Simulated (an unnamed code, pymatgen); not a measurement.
**From a powder pattern to the unit cell**

A single-phase powder gives the lines below with Cu Kα (mean) X-rays, λ = 1.54184 Å. Its formula is GaAs2Pb.

Simulated with pymatgen: kinematic powder X-ray diffraction, neutral independent atoms without anomalous dispersion, Lorentz-polarisation factor of an unpolarised beam without monochromator; isotropic B of 0.65 Å² (Pb), 0.72 Å² (As) and 0.69 Å² (Ga). Listed are lines of intensity 0.1 or more between 5° and 55°.

```csv
2θ (°),I
16.160,12.1
25.300,100.0
26.761,11.9
28.865,6.9
30.139,2.4
32.652,0.1
33.254,15.8
39.767,4.2
40.738,3.9
41.278,21.6
42.220,43.6
44.602,5.3
46.418,0.2
49.035,29.0
49.879,0.1
50.676,14.2
50.694,2.0
51.952,3.3
54.002,0.8
```

Find the lattice, the cell and the symmetry.

A cell with tetragonal axes accounts for every line: 1/d² = (h² + k²)/a² + l²/c². Least squares over the listed lines gives 1/a² = 0.026131 and 1/c² = 0.007108 Å⁻².

| 2θ (°) | 1/d² obs | hkl | 1/d² calc |
| --- | --- | --- | --- |
| 16.160 | 0.03324 | 101 | 0.03324 |
| 25.300 | 0.08070 | 112 | 0.08070 |
| 26.761 | 0.09011 | 103 | 0.09011 |
| 28.865 | 0.10452 | 200 | 0.10453 |
| 30.139 | 0.11374 | 004 | 0.11374 |
| 32.652 | 0.13296 | 202 | 0.13296 |
| 33.254 | 0.13776 | 211 | 0.13777 |
| 39.767 | 0.19463 | 213 | 0.19463 |
| 40.738 | 0.20385 | 105 | 0.20384 |
| 41.278 | 0.20905 | 220 | 0.20905 |
| 42.220 | 0.21826 | 204 | 0.21826 |
| 44.602 | 0.24229 | 301 | 0.24229 |
| 46.418 | 0.26131 | 310 | 0.26131 |
| 49.035 | 0.28975 | 312 | 0.28975 |
| 49.879 | 0.29916 | 303 | 0.29916 |
| 50.676 | 0.30816 | 116 | 0.30817 |
| 50.694 | 0.30837 | 215 | 0.30837 |
| 51.952 | 0.32279 | 224 | 0.32279 |
| 54.002 | 0.34682 | 321 | 0.34682 |

Cell: a = 6.1861 Å, c = 11.8607 Å; volume 453.9 Å³.

All indices obey h+k+l=2n, so the lattice is body-centred (I). Further conditions: hhl: 2h+l=4n (conditions on zones mark glide planes, those on rows screw axes). Absences alone leave I4_1md and I-42d; intensities must choose among them.

In the model, 4 formula units of GaAs2Pb fill the cell, 28.4 Å³ a site, density 6.25 g/cm³.

The structure behind the pattern is GaAs2Pb in I-42d (no. 122):

```csv
site,atom,x,y,z
4b,Pb,1/2,0,1/4
8d,As,1/4,0.6981,3/8
4a,Ga,0,1/2,1/4
```

A made-up structure: cell and coordinates come from a r2SCAN relaxation of a made-up starting structure.

Run times and hardware (GaAs2Pb), all on 4 threads of Arm Neoverse V1, shared host:

| program | run | level | atoms | k-mesh | cutoff | wall time |
| --- | --- | --- | --- | --- | --- | --- |
| pymatgen | X-ray powder pattern | – | – | – | – | 1.3 s |
| unnamed code | cell relaxation | r2SCAN | 8 | 6×6×6 | 500 eV | 2.4 min |

[Logs are printed without paths, hosts, clocks, repeated set-up lines and the standing remarks that a program may print on its own settings, such as how far it seeks lower states.]

[A formula made up here can match a known compound.]
